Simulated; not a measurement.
# What ZrPbO3 (model cell, started as cubic perovskite with Zr in the octahedra) distorts into

Wanted: the energy along a soft mode of ZrPbO3 (model cell, started as cubic perovskite with Zr in the octahedra) and the structure at the end.

Method: DFT PBEsol, scalar-relativistic, plane waves, PAW; PAW set soft_1.

## (1) Starting point

The structure is cubic, space group Pm-3m (No. 221). Conventional cell: a = 4.141 Å, b = 4.141 Å, c = 4.141 Å, α = 90.00°, β = 90.00°, γ = 90.00°. Pb has 12 O at 2.93 Å nearest. Nearest to Zr lie 6 O at 2.07 Å. O has 2 Zr at 2.07 Å nearest. Farther neighbours and most contacts between anions are not listed.

## (2) The dispersion

The cell comes from relaxations at this level that are not shown. Stability and thermal properties need the whole zone. Linear response on a 2×2×2 q mesh gives force constants as far as a supercell of that size would, and the tensors from the zone-centre run are typed in so that the long-range dipole term is interpolated apart.

Input file input.yaml:

```yaml
crystal:
  lattice:
    - [4.1411122054, 0.0, 0.0]
    - [0.0, 4.1411122054, 0.0]
    - [0.0, 0.0, 4.1411122054]
  atoms:
    - { symbol: Pb, position: [0.0, 0.0, 0.0] }
    - { symbol: Zr, position: [0.5, 0.5, 0.5] }
    - { symbol: O, position: [0.5, 0.5, 0.0] }
    - { symbol: O, position: [0.5, 0.0, 0.5] }
    - { symbol: O, position: [0.0, 0.5, 0.5] }
kpoints:
  mp_grid: { grid: [12, 12, 12] }
hamiltonian:
  xc: pbesol
  pseudopotentials: { kind: paw, paw: { folder: soft_1 }, xc_functional: pbe }
scf:
  occupations: { method: fixed }
output:
  eigenvalues: true
phonons:
  method: dfpt
  qmesh: [2, 2, 2]
  temperatures: { t_max: 1000, t_step: 50 }
  qpath:
    path:
      - [[0.0, 0.0, 0.0], [0.0, 0.5, 0.0], [0.5, 0.5, 0.0], [0.0, 0.0, 0.0], [0.5, 0.5, 0.5], [0.0, 0.5, 0.0]]
      - [[0.5, 0.5, 0.5], [0.5, 0.5, 0.0]]
    npoints: 10
  non_analytic_term:
    high_frequency_dielectric_tensor: [[6.951, 0.0, 0.0], [0.0, 6.951, 0.0], [0.0, 0.0, 6.951]]
    born_effective_charges:
      - { species: Pb, tensor: [[3.9139, 0.0, 0.0], [0.0, 3.9139, 0.0], [0.0, 0.0, 3.9139]] }
      - { species: Zr, tensor: [[5.9277, 0.0, 0.0], [0.0, 5.9277, 0.0], [0.0, 0.0, 5.9277]] }
      - { species: O, tensor: [[-2.4705, 0.0, 0.0], [0.0, -2.4705, 0.0], [0.0, 0.0, -4.9006]] }
      - { species: O, tensor: [[-2.4705, 0.0, 0.0], [0.0, -4.9006, 0.0], [0.0, 0.0, -2.4705]] }
      - { species: O, tensor: [[-4.9006, 0.0, 0.0], [0.0, -2.4705, 0.0], [0.0, 0.0, -2.4705]] }
    source: "zone-centre run at this cell"
```

Command:

```bash
$ dft run input.yaml --threads 8 --pin off --max-ram 16384MiB --backend cpu --events-out ev --progress --plain --runs-dir out
```

Numbers of over 12 decimals in the logs are rounded to 6 here.

Log:

```text
Engine: dft, aarch64-unknown-linux-gnu
Pseudopotentials: kind: paw
Pseudopotential: Pb, paw, valence charge 14, recommended cutoff 420 eV (normal), soft_1/Pb.paw
Pseudopotential: Zr, paw, valence charge 12, recommended cutoff 420 eV (normal), soft_1/Zr.paw
Pseudopotential: O, paw, valence charge 6, recommended cutoff 420 eV (normal), soft_1/O.paw
Functional definition: PBEsol
  exchange = pbesol_x
  correlation = pbesol_c
Crystal: 5 atoms, lattice volume = 71.015 Å³
Basis set: ecut = 420 eV, 1357 PW (Γ), exchange–correlation on 60×60×60 points (8 copies of the dense FFT grid, shifted against one another)
Bands: 27, of which v1, the nominal top of the filled ones, is band 22 counted from 1 (21 counted from 0)
Symmetry: 48 space group operations
k-points: 84 of 1728
Non-local potential: Pb, projectors of the file, l = 0: 2, l = 1: 2, l = 2: 2, l = 3: 1
Non-local potential: Zr, projectors of the file, l = 0: 3, l = 1: 2, l = 2: 2, l = 3: 1
Non-local potential: O, projectors of the file, l = 0: 2, l = 1: 2, l = 2: 1
PAW form: soft (Blöchl's): semilocal exchange-correlation on the pseudo side does not see the compensation charge
PAW frozen core: Pb, regenerated for the run's functional, and the local potential with it (the file was generated under x = pbe(κ = 0.804, μ = 0.219515), c = pbe(β = 0.066725))
PAW frozen core: Zr, regenerated for the run's functional, and the local potential with it (the file was generated under x = pbe(κ = 0.804, μ = 0.219515), c = pbe(β = 0.066725))
PAW frozen core: O, regenerated for the run's functional, and the local potential with it (the file was generated under x = pbe(κ = 0.804, μ = 0.219515), c = pbe(β = 0.066725))
PAW one-centre angular grid: Pb, 590 points (default); XC on 64 Gauss nodes
PAW one-centre angular grid: Zr, 590 points (default); XC on 64 Gauss nodes
PAW one-centre angular grid: O, 110 points (default); XC on 64 Gauss nodes
Initial density: superposition of atomic densities (chi_scale 0.1, normalization cell, long waves kept (reshape's long-wave potential 0.00 eV rms))
Initial wavefunctions: pseudopotential atomic-orbital guess
Functional: x = pbesol(κ = 0.804, μ = 0.123457), c = pbesol(β = 0.046)
SCF iter   1: F=—  HF=-17574.414786 eV  |F-HF|=—  |Δ(HF+E_count)|=         —  Δρ=5.49e-2  dr2=3.89e0  ethr=3.10e-3  ⟨swp⟩=4.5  Hψ=8861  notcnv=0  defer=202
preconditioner: auto → Resta (q_TF=auto, 2.519 Å⁻¹)  ε∞=4.4  [insulator: Δε(μ)=2.444 eV  Ē_g=15.576 eV  n_scr=18 (ndim 8)  ℏωp=28.6 eV  f_vac=0.000  ε∞_Penn≈4.4]
SCF iter   2: F=—  HF=-17573.481029 eV  |F-HF|=—  |Δ(HF+E_count)|=   9.34e-1  Δρ=3.20e-2  dr2=1.16e0  ethr=3.10e-3  ⟨swp⟩=3.0  Hψ=4295  notcnv=0  defer=179
SCF iter   3: F=—  HF=-17573.111520 eV  |F-HF|=—  |Δ(HF+E_count)|=   3.70e-1  Δρ=1.50e-2  dr2=1.77e-1  ethr=2.64e-3  ⟨swp⟩=3.2  Hψ=4337  notcnv=0  defer=197
SCF iter   4: F=—  HF=-17573.072233 eV  |F-HF|=—  |Δ(HF+E_count)|=   3.93e-2  Δρ=4.62e-3  dr2=8.97e-3  ethr=4.03e-4  ⟨swp⟩=2.8  Hψ=3841  notcnv=0  defer=238
SCF iter   5: F=—  HF=-17573.071598 eV  |F-HF|=—  |Δ(HF+E_count)|=   6.35e-4  Δρ=7.39e-4  dr2=3.99e-4  ethr=2.04e-5  ⟨swp⟩=2.0  Hψ=3450  notcnv=0  defer=242
SCF iter   6: F=—  HF=-17573.071728 eV  |F-HF|=—  |Δ(HF+E_count)|=   1.30e-4  Δρ=1.66e-4  dr2=1.93e-5  ethr=9.07e-7  ⟨swp⟩=3.3  Hψ=4263  notcnv=0  defer=240
SCF iter   7: F=—  HF=-17573.071729 eV  |F-HF|=—  |Δ(HF+E_count)|=   8.21e-7  Δρ=4.06e-5  dr2=1.28e-6  ethr=4.38e-8  ⟨swp⟩=2.1  Hψ=3137  notcnv=0  defer=197
SCF iter   8: F=—  HF=-17573.071731 eV  |F-HF|=—  |Δ(HF+E_count)|=   2.46e-6  Δρ=5.46e-6  dr2=2.31e-8  ethr=2.92e-9  ⟨swp⟩=2.0  Hψ=3018  notcnv=0  defer=95
SCF iter   9: F=—  HF=-17573.071731 eV  |F-HF|=—  |Δ(HF+E_count)|=   1.41e-8  Δρ=1.28e-6  dr2=1.19e-9  ethr=5.24e-11  ⟨swp⟩=2.1  Hψ=3459  notcnv=0  defer=95
SCF iter  10: F=—  HF=-17573.071731 eV  |F-HF|=—  |Δ(HF+E_count)|=  4.47e-10  Δρ=1.38e-7  dr2=1.11e-11  ethr=2.70e-12  ⟨swp⟩=2.0  Hψ=3257  notcnv=0  defer=95
SCF iter  11: F=-17573.071731 eV  HF=-17573.071731 eV  |F-HF|=3.64e-12  |Δ(HF+E_count)|=  7.28e-12  Δρ=2.18e-8  dr2=1.84e-13  ethr=1.00e-12  ⟨swp⟩=11.3  Hψ=12652  notcnv=0
SCF 1 converged in 11 iterations: F = -17573.071731 eV  dr2 = 1.84e-13
  greatest PAW one-centre occupation: 0.997 electrons in one spin orbital (limit 2), on the Zr atom at site 1 (counted from 0), in its partial waves of l = 0
NSCF: frozen V_eff on 84 k-points
NSCF: frozen V_eff on 343 k-points
DFPT response loops at q = (0, 0, 0) (fractional): preconditioner auto → none (the input reference at scf.mixing.eps_inf says where Resta's filter doesn't serve); β = 0.50; Broyden in place of MSR1
NSCF: frozen V_eff on 686 k-points
DFPT response loops at q = (0, 0, -0.5) (fractional): preconditioner auto → Resta (q_TF=auto, 2.519 Å⁻¹)  ε∞=5.1 (no band partly filled); β = 1.00, the filter's whole step (`scf.mixing.beta` (0.50) is not read by the response loops at its default; to damp them type it under 1.00, their step now; it binds the ground state too); Broyden in place of MSR1
NSCF: frozen V_eff on 686 k-points
DFPT response loops at q = (0, -0.5, -0.5) (fractional): mixed as the last ones told, above
NSCF: frozen V_eff on 686 k-points
DFPT response loops at q = (-0.5, -0.5, -0.5) (fractional): mixed as the last ones told, above
SCF converged after 11 iterations
Free energy (F): -17573.071731 eV
Harris-Foulkes:  -17573.071731 eV  (|F-HF|=3.64e-12)
Internal energy: -17573.071731 eV  (E = F + TS)
E sigma→0 (E₀):  -17573.071731 eV
Fermi energy:    9.665048 eV
--- Per-component energies (eV) ---
  E_band       = -118.107792
  E_kinetic    = 1111.897534
  E_local      = -2420.874851  (includes V_loc(G=0)·N_el)
  E_nonlocal   = 538.296815
  E_hartree    = 867.556448
  E_xc         = -572.604970
  E_vxc        = -595.721781  (∫ρ·V_xc dr)
  E_paw        = -13617.972314  (= ΣΔE_a)
  E_vpaw       = -486.820727  (= ΣTr[D̂ρ^β])
  E_aug_tail   = 0.002322  (compensation charges beyond the density's cutoff)
  E_ewald      = -3479.706471
  E_core_change = 0.333755  (= ΣΔE_core)
  E_smearing   = -0.000000  (= −TS)
  E_closure    = 0.000000  (closes the sum)
  Σ components = -17573.071731   (vs F -17573.071731, Δ=0.00e0)
--- Band table (eV; the first three rows and the last of 84) ---
  k-point 0: bands = [... 18 lower, 8.6315, 9.2831, 9.2831, 9.2831, 13.3660, 13.3660, 13.3660, 16.1539, ... 1 higher]
  k-point 1: bands = [... 18 lower, 8.6141, 9.0764, 9.2672, 9.2672, 13.3690, 13.5115, 13.5115, 15.7179, ... 1 higher]
  k-point 2: bands = [... 18 lower, 8.5667, 8.6743, 9.2416, 9.2416, 13.3772, 13.8871, 13.8871, 14.8380, ... 1 higher]
  k-point 83: bands = [... 18 lower, 6.1212, 9.6395, 9.6395, 9.6395, 15.3551, 15.3551, 15.3551, 16.9524, ... 1 higher]
--- Phonons (Γ-DFPT): 4 representative perturbations + reference (Σ response iterations 13) ---
  ASR residual: 6.103e-5 → 0.000e0 eV/Å²; symmetrization residual: 2.808e-6 eV/Å²
  ASR residual per site (eV/Å²): 1.45e-6 6.10e-5 1.78e-5 1.78e-5 1.78e-5
  Γ frequencies (cm⁻¹): -134.27 -134.27 -134.27 0.00 0.00 0.00 70.40 70.40 70.40 153.94 153.94 153.94 548.92 548.92 548.92
--- Phonons (arbitrary-q DFPT): 4 irreducible q on the 2×2×2 mesh ---
  q = [0.0000, 0.0000, 0.0000] (star 1, of the zone-centre solve; hermiticity 3.60e-7, symmetrization 1.33e-12): -134.27 -134.27 -134.27 0.00 0.00 0.00 70.40 70.40 70.40 153.94 153.94 153.94 548.92 548.92 548.92
  q = [0.0000, 0.0000, -0.5000] (star 3, 9 solved perturbations in 2646 linear systems a pass and spin channel, the states on 343 of 1728 k-point pairs; hermiticity 1.98e-7, symmetrization 1.38e-13): -54.79 -54.79 53.57 53.57 90.47 129.55 139.42 139.42 194.84 194.84 206.18 379.12 543.69 543.69 748.35
  q = [0.0000, -0.5000, -0.5000] (star 3, 9 solved perturbations in 2646 linear systems a pass and spin channel, the states on 343 of 1728 k-point pairs; hermiticity 1.69e-7, symmetrization 3.07e-14): -176.81 -89.62 -89.62 -15.83 117.08 142.43 142.43 212.01 212.01 308.38 308.38 352.23 537.17 601.83 803.56
  q = [-0.5000, -0.5000, -0.5000] (star 1, 4 solved perturbations in 931 linear systems a pass and spin channel, the states on 343 of 1728 k-point pairs; hermiticity 1.39e-7, symmetrization 7.26e-13): -182.42 -182.42 -182.42 -52.05 -52.05 -52.05 294.98 294.98 294.98 297.36 297.36 297.36 591.70 591.70 834.01
  sum rule: each row above includes the acoustic sum rule's correction from the zone centre's row sums; it moved no ω² by more than (0.55 cm⁻¹)²
  mesh force constants: q→R imaginary residual 1.23e-17; ASR residual 6.103e-5 → 0.000e0 eV/Å²; symmetrization residual 1.599e-14 eV/Å²
  interpolated dispersion: 63 rows × 15 modes
  density of states and harmonic sums: on the 16×16×16 q-mesh, interpolated from the force constants of a 2×2×2 supercell (with the dipole–dipole term of supplied tensors)
  largest difference from the sums on the solved wave vectors: F 1.69e-2 eV, S 2.55e-5 and C_V 6.27e-6 eV/K
  zero-point energy: 0.215768 eV/cell   skipped modes (ω ≤ 0): 616, of them read as no rigid motion or as one in doubt: 613 (3.728e0 modes/cell left out, lowest -182.42 cm⁻¹)   left out of the sums: 2.49e-1 of the cell's modes: C_V's classical limit lies that fraction below 3 k_B per atom; for a crystal, a wire or a layer, F and S can be off by more, and a phonons.interpolated_qmesh denser along its periods is the remedy for the sampling
```

Wall time 2.7 min (8 threads of Arm Neoverse V2, shared host); peak memory 1.8 GiB; 20 min of CPU time.

Reading the cycles: dr2 is the Hartree energy of the density residual (eV), the measure of convergence; HF is the Harris–Foulkes estimate of the energy, which meets the free energy F at convergence.

Numbers from this step:

```yaml
gap_on_the_k_mesh: 2.340 eV
volume_per_atom: 14.20 Å³
sum_rule_residual_before_enforcement: 6.10e-5 eV/Å²
lowest_frequency_on_the_path: -182.4 cm⁻¹
point_group: m-3m
highest_frequency_on_the_path_or_at_a_solved_wavevector: 834.0 cm⁻¹
highest_optical_mode_at_the_zone_centre_no_lo_to_term: 548.9 cm⁻¹
lowest_optical_zone_centre_mode: -134.3 cm⁻¹
lowest_mode_on_the_q_mesh_acoustic_modes_at_gamma_apart: -182.4 cm⁻¹
```

Frequencies (cm⁻¹) solved at each irreducible wavevector; negative means imaginary. Frequencies by wavevector, by row:

| q in reciprocal lattice units | star | mode 1 | mode 2 | mode 3 | mode 4 | mode 13 | mode 14 | mode 15 |
| --- | --- | --- | --- | --- | --- | --- | --- | --- |
| 0 0 0 | 1 | -134.3 | -134.3 | -134.3 | 0 | 548.9 | 548.9 | 548.9 |
| 0 0 -0.5 | 3 | -54.8 | -54.8 | 53.6 | 53.6 | 543.7 | 543.7 | 748.4 |
| 0 -0.5 -0.5 | 3 | -176.8 | -89.6 | -89.6 | -15.8 | 537.2 | 601.8 | 803.6 |
| -0.5 -0.5 -0.5 | 1 | -182.4 | -182.4 | -182.4 | -52 | 591.7 | 591.7 | 834 |

Interpolated from a 2×2×2 q mesh, rough between the solved points, with the LO-TO term (at Γ the limit along the path; where Γ stands inside the path, tables give the limit on arrival). The phonon branches at the labelled points (cm⁻¹):

| point | branch 1 | branch 2 | branch 3 | branch 4 | branch 12 | branch 13 | branch 14 | branch 15 |
| --- | --- | --- | --- | --- | --- | --- | --- | --- |
| Γ | -134 | -134 | 0 | 0 | 323 | 549 | 549 | 684 |
| halfway | -97 | -97 | 39 | 39 | 349 | 547 | 547 | 715 |
| X | -55 | -55 | 54 | 54 | 379 | 544 | 544 | 748 |
| halfway | -124 | -63 | -59 | -39 | 368 | 541 | 580 | 771 |
| M | -177 | -90 | -90 | -16 | 352 | 537 | 602 | 804 |
| halfway | -118 | -65 | -48 | 10 | 352 | 544 | 572 | 736 |
| Γ | -134 | -134 | 0 | 0 | 323 | 549 | 549 | 684 |
| halfway | -107 | -107 | -84 | -5 | 346 | 571 | 571 | 756 |
| R | -182 | -182 | -182 | -52 | 297 | 592 | 592 | 834 |
| halfway | -127 | -119 | -77 | -45 | 353 | 570 | 582 | 788 |
| X | -55 | -55 | 54 | 54 | 379 | 544 | 544 | 748 |
| jump to R | -182 | -182 | -182 | -52 | 297 | 592 | 592 | 834 |
| halfway | -180 | -126 | -126 | -36 | 325 | 571 | 597 | 814 |
| M | -177 | -90 | -90 | -16 | 352 | 537 | 602 | 804 |

Symmetry leaves 4 wavevectors to solve. The lowest mode among them, the acoustic zeros apart, lies at q = (-0.5, -0.5, -0.5) and is imaginary, 182.4i cm⁻¹, so the energy falls along it.

## (3) The mode frozen in, largest atomic shift 0 Å

The mode followed lies at q = (-0.5, -0.5, -0.5) with frequency 182.4i cm⁻¹ and is 3-fold degenerate, the softest among the wavevectors solved. At small amplitude the distorted cell has space group no. 167 by a symmetry search on the positions. The undistorted cell that holds it gives the zero of energy on the same k mesh.

System of this step: ZrPbO3 (model cell, started as cubic perovskite with Zr in the octahedra). The structure is cubic, space group Pm-3m (No. 221). Conventional cell: a = 4.141 Å, b = 4.141 Å, c = 4.141 Å, α = 90.00°, β = 90.00°, γ = 90.00°. Nearest to Pb lie 12 O at 2.93 Å. Zr has 6 O at 2.07 Å nearest. Nearest to O lie 2 Zr at 2.07 Å. Farther neighbours and most contacts between anions are not listed.

Input file input.yaml:

```yaml
crystal:
  lattice:
    - [4.1411122054, 4.1411122054, 0.0]
    - [4.1411122054, 0.0, 4.1411122054]
    - [4.1411122054, 0.0, -4.1411122054]
  atoms:
    - { symbol: Pb, position: [0.0, 0.0, 0.0] }
    - { symbol: Pb, position: [0.0, 0.5, 0.5] }
    - { symbol: Zr, position: [0.5, 0.25, 0.75] }
    - { symbol: Zr, position: [0.5, 0.75, 0.25] }
    - { symbol: O, position: [0.5, 0.0, 0.0] }
    - { symbol: O, position: [0.5, 0.5, 0.5] }
    - { symbol: O, position: [0.0, 0.5, 0.0] }
    - { symbol: O, position: [0.0, 0.0, 0.5] }
    - { symbol: O, position: [0.5, 0.0, 0.5] }
    - { symbol: O, position: [0.5, 0.5, 0.0] }
kpoints:
  mp_grid: { grid: [8, 8, 8] }
hamiltonian:
  xc: pbesol
  pseudopotentials: { kind: paw, paw: { folder: soft_1 }, xc_functional: pbe }
scf:
  occupations: { method: gaussian, width: 0.02 }
output:
  forces: true
  stress: true
  eigenvalues: true
```

Log:

```text
[...]
Crystal: 10 atoms, lattice volume = 142.030 Å³
Basis set: ecut = 420 eV, 2733 PW (Γ), exchange–correlation on 80×80×80 points (8 copies of the dense FFT grid, shifted against one another)
Bands: 54, of which v1, the nominal top of the filled ones, is band 44 counted from 1 (43 counted from 0)
Symmetry: 96 space group operations
[...]
k-points: 29 of 512
[...]
k-point 0: bands = [... 40 lower, 9.2831, 9.6396, 9.6396, 9.6396, 13.3660, 13.3660, 13.3660, 15.3551, ... 4 higher]
  k-point 1: bands = [... 40 lower, 9.1813, 9.5784, 9.5784, 9.5967, 13.5039, 13.5422, 13.5422, 14.8993, ... 4 higher]
  k-point 2: bands = [... 40 lower, 8.9321, 9.4031, 9.4031, 9.4768, 13.7343, 13.9405, 13.9990, 13.9990, ... 4 higher]
  k-point 28: bands = [... 40 lower, 9.0149, 9.0149, 9.2543, 9.2543, 13.1180, 13.1180, 14.4412, 14.4412, ... 4 higher]
[key lines of the parts left out:]
SCF converged after 7 iterations
Free energy (F): -35146.143313 eV
Fermi energy:    10.834880 eV
P = ⅓ Tr σ = 0.0027 GPa (0.027 kbar)
```

Wall time 1.7 s (8 threads); peak memory 0.72 GiB; 12 s of CPU time.

This step gave:

```
pressure                         : 0.002734 GPa
energy from the undistorted cell : 0 meV/atom
```

At this level the gap is 2.34 eV on the k-mesh of the self-consistent run, which can miss the band edges.

## (4) The mode frozen in, largest atomic shift 0.32 Å

The atoms are moved along the unstable eigenvector, the largest shift by 0.32 Å, with the cell fixed.

input.yaml, the sections that differ from step 3:

```yaml
crystal:
  lattice:
    - [4.1411122054, 4.1411122054, 0.0]
    - [4.1411122054, 0.0, 4.1411122054]
    - [4.1411122054, 0.0, -4.1411122054]
  atoms:
    - { symbol: Pb, position: [0.0, 0.0, 0.0] }
    - { symbol: Pb, position: [0.0, 0.5, 0.5] }
    - { symbol: Zr, position: [0.5, 0.25, 0.75] }
    - { symbol: Zr, position: [0.5, 0.75, 0.25] }
    - { symbol: O, position: [0.4453590826, 0.0, 0.0] }
    - { symbol: O, position: [0.5546409174, 0.5, 0.5] }
    - { symbol: O, position: [0.0, 0.5546409174, 0.0] }
    - { symbol: O, position: [0.0, -0.0546409174, 0.5] }
    - { symbol: O, position: [0.4453590826, 0.0546409174, 0.5] }
    - { symbol: O, position: [0.5546409174, 0.4453590826, 0.0] }
# kpoints, hamiltonian, scf, output: as in step 3
```

Log:

```text
[...]
Crystal: 10 atoms, lattice volume = 142.030 Å³
Basis set: ecut = 420 eV, 2733 PW (Γ), exchange–correlation on 80×80×80 points (8 copies of the dense FFT grid, shifted against one another)
Bands: 54, of which v1, the nominal top of the filled ones, is band 44 counted from 1 (43 counted from 0)
Symmetry: 12 space group operations
[...]
k-points: 65 of 512
[...]
k-point 0: bands = [... 40 lower, 9.1705, 9.3932, 9.3932, 9.4806, 13.2828, 13.2828, 13.3038, 15.5598, ... 4 higher]
  k-point 1: bands = [... 40 lower, 9.0532, 9.3642, 9.3642, 9.4859, 13.4235, 13.4449, 13.4450, 15.0739, ... 4 higher]
  k-point 2: bands = [... 40 lower, 9.1676, 9.2412, 9.2412, 9.4617, 13.5966, 13.8599, 13.8599, 14.0772, ... 4 higher]
  k-point 64: bands = [... 40 lower, 8.7705, 8.9690, 9.1463, 9.4642, 12.9589, 13.7284, 13.9630, 14.2669, ... 4 higher]
[key lines of the parts left out:]
SCF converged after 7 iterations
Free energy (F): -35146.517849 eV
Fermi energy:    11.197834 eV
P = ⅓ Tr σ = -2.1302 GPa (-21.302 kbar)
```

Elapsed: 3.4 s, on 8 threads; peak memory 0.85 GiB; 24 s of CPU time.

Numbers from this step:

```
pressure                         : -2.130 GPa
gap on the k-mesh                : 2.648 eV
energy from the undistorted cell : -37.45 meV/atom
```

The energy, extrapolated to zero smearing, is -37.45 meV/atom against the undistorted cell.

The run ends at a pressure of -2.13 GPa, with forces up to 0.17 eV/Å.

## (5) Energy along the mode, all amplitudes (two of the runs are shown above)

An imaginary frequency means negative curvature, so the energy should fall and then rise again as anharmonic terms take over.

Numbers from this step:

```yaml
depth_at_the_lowest_point_sampled: 37.45 meV/atom
largest_atomic_shift_at_that_point: 0.32 Å
```

Table of energy from the parent by largest atomic shift:

| largest atomic shift (Å) | energy from the parent (meV/atom) |
| --- | --- |
| 0.000 | 0 |
| 0.040 | -0.934 |
| 0.080 | -3.66 |
| 0.140 | -10.6 |
| 0.220 | -23.2 |
| 0.320 | -37.5 |
| 0.450 | -34.9 |
| 0.600 | 38.1 |

Displacement at unit largest shift by atom:

| atom | x (Å) | y (Å) | z (Å) | size |
| --- | --- | --- | --- | --- |
| Pb1 | 0.000 | 0.000 | 0.000 | 0.000 |
| Pb2 | 0.000 | 0.000 | 0.000 | 0.000 |
| Zr3 | 0.000 | 0.000 | 0.000 | 0.000 |
| Zr4 | 0.000 | 0.000 | 0.000 | 0.000 |
| O5 | -0.707 | -0.707 | 0.000 | 1.000 |
| O6 | 0.707 | 0.707 | 0.000 | 1.000 |
| O7 | 0.707 | 0.000 | 0.707 | 1.000 |
| O8 | -0.707 | 0.000 | -0.707 | 1.000 |
| O9 | 0.000 | -0.707 | 0.707 | 1.000 |
| O10 | 0.000 | 0.707 | -0.707 | 1.000 |

The lowest of the steps tried is at 0.32 Å, 37.5 meV/atom below the parent; the bottom of the well need not coincide with a step.

[end of part 1 of 3]

[Logs are printed without paths, hosts, clocks, repeated set-up lines and the standing remarks that a program may print on its own settings, such as how far it seeks lower states.]

[Hosts, paths, dates, database ids (printed as entryN), source tags and the programs' standing remarks are cut or masked in the printed files.]
